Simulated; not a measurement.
# One crystal, many levels of theory: PtSe2/PtSe2 (commensurate twisted bilayer), part 2 of 2

Aim: the gap of PtSe2/PtSe2 (commensurate twisted bilayer) at several levels of theory on one structure, with the time that each takes.

Density functionals, hybrids and G0W0, plane waves, PAW. Known limits of the many-body steps: finite bands, screening cutoff and k mesh; no spin-orbit coupling in G0W0; no spin polarisation.

So far. Step 3 (PBE+SOC on the 3×3×1 mesh): Over mesh and listed points the gap is 0.594 eV, in a supercell, where edges may be folded. PBE+SOC against PBE: 0.594 − 0.616 = −0.022 eV. Mesh, set of files and cutoff are the same, but the valence top lies at another k point, so this need not be the shift of one pair of states.

## Step 5: G0W0@PBE, 3×3×1 mesh, 1938 empty bands, screening to 52 eV, PAW set soft_1 files

G0W0 replaces the xc potential by a self-energy built once from the orbitals of the start. Levels are corrected in the window of bands that the input names, at points of the mesh.

This step: G0W0 on PBE, plane waves, PAW; PAW set soft_1.

input.yaml

```yaml
crystal:
  lattice:
    - [9.8951099034, 0.0, 0.0]
    - [-4.9475549517, 8.5694165496, 0.0]
    - [0.0, 0.0, 39.8]
  atoms:
    - { symbol: Pt, position: [0.3824091769, 0.4769023565, 0.4288646079] }
    - { symbol: Pt, position: [0.5230976435, 0.9055068205, 0.4288646079] }
    - { symbol: Pt, position: [0.6666666667, 0.3333333333, 0.4286560227] }
    - { symbol: Pt, position: [0.8104351761, 0.7622944717, 0.429761595] }
    - { symbol: Pt, position: [0.9518592956, 0.1895648239, 0.429761595] }
    - { symbol: Pt, position: [0.0944931795, 0.6175908231, 0.4288646079] }
    - { symbol: Pt, position: [0.2377055283, 0.0481407044, 0.429761595] }
    - { symbol: Se, position: [0.5717596631, 0.716950954, 0.461373921] }
    - { symbol: Se, position: [0.7122009913, 0.1437143683, 0.461922575] }
    - { symbol: Se, position: [0.8562856317, 0.568486623, 0.461922575] }
    - { symbol: Se, position: [0.0, 0.0, 0.4631129058] }
    - { symbol: Se, position: [0.1451912909, 0.4282403369, 0.461373921] }
    - { symbol: Se, position: [0.283049046, 0.8548087091, 0.461373921] }
    - { symbol: Se, position: [0.431513377, 0.2877990087, 0.461922575] }
    - { symbol: Se, position: [0.6219462989, 0.5264398251, 0.3959872206] }
    - { symbol: Se, position: [0.7625148803, 0.9522027245, 0.3967676067] }
    - { symbol: Se, position: [0.9044935262, 0.3780537011, 0.3959872206] }
    - { symbol: Se, position: [0.0477972755, 0.8103121558, 0.3967676067] }
    - { symbol: Se, position: [0.1896878442, 0.2374851197, 0.3967676067] }
    - { symbol: Se, position: [0.3333333333, 0.6666666667, 0.3960204544] }
    - { symbol: Se, position: [0.4735601749, 0.0955064738, 0.3959872206] }
    - { symbol: Pt, position: [0.3333333333, 0.6666666667, 0.5712547657] }
    - { symbol: Pt, position: [0.6207466246, 0.0960133924, 0.5712561538] }
    - { symbol: Pt, position: [0.9039866076, 0.5247332322, 0.5712561538] }
    - { symbol: Pt, position: [0.1909327878, 0.9526494266, 0.570239539] }
    - { symbol: Pt, position: [0.4752667678, 0.3792533754, 0.5712561538] }
    - { symbol: Pt, position: [0.7617166388, 0.8090672122, 0.570239539] }
    - { symbol: Pt, position: [0.0473505734, 0.2382833612, 0.570239539] }
    - { symbol: Se, position: [0.5733953299, 0.8570528712, 0.6037355828] }
    - { symbol: Se, position: [0.8594644078, 0.2871937801, 0.6040127794] }
    - { symbol: Se, position: [0.1429471288, 0.7163424587, 0.6037355828] }
    - { symbol: Se, position: [0.4277293723, 0.1405355922, 0.6040127794] }
    - { symbol: Se, position: [0.7128062199, 0.5722706277, 0.6040127794] }
    - { symbol: Se, position: [0.0, 0.0, 0.6027402919] }
    - { symbol: Se, position: [0.2836575413, 0.4266046701, 0.6037355828] }
    - { symbol: Se, position: [0.5211983934, 0.61463018, 0.5387326581] }
    - { symbol: Se, position: [0.8088040975, 0.0473513527, 0.5375603505] }
    - { symbol: Se, position: [0.0934317865, 0.4788016066, 0.5387326581] }
    - { symbol: Se, position: [0.38536982, 0.9065682135, 0.5387326581] }
    - { symbol: Se, position: [0.6666666667, 0.3333333333, 0.5383963088] }
    - { symbol: Se, position: [0.9526486473, 0.7614527447, 0.5375603505] }
    - { symbol: Se, position: [0.2385472553, 0.1911959025, 0.5375603505] }
  periodic: [true, true, false]
kpoints:
  mp_grid: { grid: [3, 3, 1] }
hamiltonian:
  xc: pbe
  pseudopotentials: { kind: paw, paw: { folder: soft_1 } }
scf:
  occupations: { method: fixed }
  convergence: { dr2_threshold: 1.0e-10 }
gw:
  n_empty_bands: 1938
  ecut_chi: 52.0
  qp_bands: [v4, c4]
  qp_kpoints: band_edges
  screening: { model: contour_deformation }
```

The run is started by

```bash
> dft run input.yaml --threads 32 --pin off --max-ram 82944MiB --backend cuda --events-out ev --progress --plain --runs-dir out --devices 1 --max-vram 78GiB
```

Numbers of over 12 decimals in the logs are rounded to 6 here.

Output:

```text
GPUs: using 1 of 1 available (devices: 1).
[...]
Crystal: 42 atoms, lattice volume = 3374.854 Å³
Basis set: ecut = 420 eV, 66145 PW (Γ)
Bands: 420, of which v1, the nominal top of the filled ones, is band 350 counted from 1 (349 counted from 0)
Symmetry: 3 space group operations
[...]
k-points: 3 of 9 (time reversal used)
[...]
0   354     -4.1441   -16.0999    -2.4106   -19.1419  0.7174    -3.4853    -3.5127  root
[...]
2   351     -4.4383   -16.3998    -2.1434   -19.1608  0.7260    -3.7962    -3.8207  root
     2   352     -4.4353   -16.3956    -2.1592   -19.1750  0.7258    -3.7899    -3.8150  root
     2   353     -4.4153   -16.3969    -2.1748   -19.1936  0.7255    -3.7677    -3.7934  root
     2   354     -3.9980   -16.1894    -2.6920   -19.5409  0.7108    -3.3021    -3.3385  root
[key lines of the parts left out:]
SCF converged after 21 iterations
Free energy (F): -328496.519932 eV
Fermi energy:    -5.099894 eV
```

Wall time 3.9 min (1 × NVIDIA GB200 (shared by 2 runs) with 32 threads of Arm Neoverse V2, shared host); peak memory 15 GiB.

This step gave:

* bands summed: 2288
* plane waves in the screening matrix: 2825
* G0W0 gap over the corrected points: 1.190 eV
* k of the valence top: 0, 0.3333, 0
* k of the conduction bottom: 0.3333, 0.3333, 0
* starting gap on the mesh: 0.6616 eV
* Z at the valence top: 0.7171
* Z at the conduction bottom: 0.7260
* least direct G0W0 gap over the corrected points: 1.291 eV

Over all 3 irreducible mesh points the G0W0 gap is 1.190 eV, in a supercell, where edges may be folded. The PBE gap of this run on the mesh is 0.662 eV. The two states that bound the G0W0 gap lie that far apart at the start, so the correction of the gap is 1.190 − 0.662 = +0.528 eV.

## Step 6: All levels together

Each gap is the least one over the points named; times are wall times on shared hosts, not benchmarks. A G0W0 time includes the run's own self-consistent start. Runs with listed points see these and the mesh alone, so an edge that moves elsewhere is missed.

```csv
level,mesh,"files, cutoff","bands summed, screening",points,gap (eV),valence top,conduction bottom,least direct gap (eV),time
PBE,3×3×1,"soft_1 PAW, 420 eV",-,mesh and path,0.616,"(0.400, 0.000, 0.000)","(0.383, 0.233, 0.000)",0.703,30 s
PBE+SOC,3×3×1,"soft_1 PAW, 420 eV",-,mesh and listed points,0.594,"(0.233, 0.233, 0.000)","(0.383, 0.233, 0.000)",0.656,29 s
HSE06,3×3×1,"soft_1 PAW, 420 eV",-,mesh and listed points,1.131,"(0.000, 0.333, 0.000)","(0.383, 0.233, 0.000)",1.218,8.4 min
G0W0@PBE,3×3×1,"soft_1 PAW, 420 eV","2288, 52 eV",all 3 irreducible mesh points,1.190,"(0.000, 0.333, 0.000)","(0.333, 0.333, 0.000)",1.291,3.9 min
```

## Step 7: Results

```yaml
pbe_over_mesh_and_path: 0.616 eV
pbe_soc_over_mesh_and_listed_points: 0.594 eV
hse06_over_mesh_and_listed_points: 1.131 eV
g0w0_pbe_over_all_3_irreducible_mesh_points: 1.190 eV
known_limits: finite bands, screening cutoff and k mesh; no spin-orbit coupling in G0W0; no spin polarisation
```

The rows run from 0.594 eV (PBE+SOC) to 1.190 eV (G0W0@PBE). They differ in the points over which the gap was sought as well as in level, so only pairs that share these are like for like. No two rows share mesh, files, cutoffs and edge points. G0W0@PBE moves the gap of its own start on the mesh by 1.190 − 0.662 = +0.528 eV, between the same two levels. No level off the mesh was corrected, so the G0W0 gap over the whole zone is not known from these runs. What spin-orbit coupling does to the G0W0 levels was not computed, so no sum with the G0W0 gap is formed. For G0W0@PBE: no second run with other bands and screening cutoff is shown, so the distance to the basis limit is not known. The G0W0 runs are scalar-relativistic. The runs have no spin polarisation, and the cell holds Pt; whether a magnetic state lies lower is not shown here. Where d states form a band edge, one-shot GW is known to depend on its start; the orbital character of the edges was not analysed here. No pair of G0W0 runs that differ in the mesh alone is shown (3×3×1 is a supercell whose nearest images lie 30 Å apart), so the error from the mesh is not known here. G0W0 is shown with one set of atomic data (soft_1 PAW), so the error from the files is not known here. Failed or unusable runs of this series, left out of the table: G0W0@HSE06 (3×3×1 mesh, soft_1 PAW files, 901 empty bands) was refused by the program for memory.

[Paths, hosts, dates, memory and timing lines, banners, echoed tables and standing remarks are left out of the program output.]

[Logs are printed without paths, hosts, clocks, repeated set-up lines and the standing remarks that a program may print on its own settings, such as how far it seeks lower states.]

[Runs of the session that timed out or met a known fault of the program may be left out.]

[Cells called generated may have been cut or substituted from an entry of the Crystallography Open Database or the Materials Project.]

[Hosts, paths, dates, database ids (printed as entryN), source tags and the programs' standing remarks are cut or masked in the printed files.]
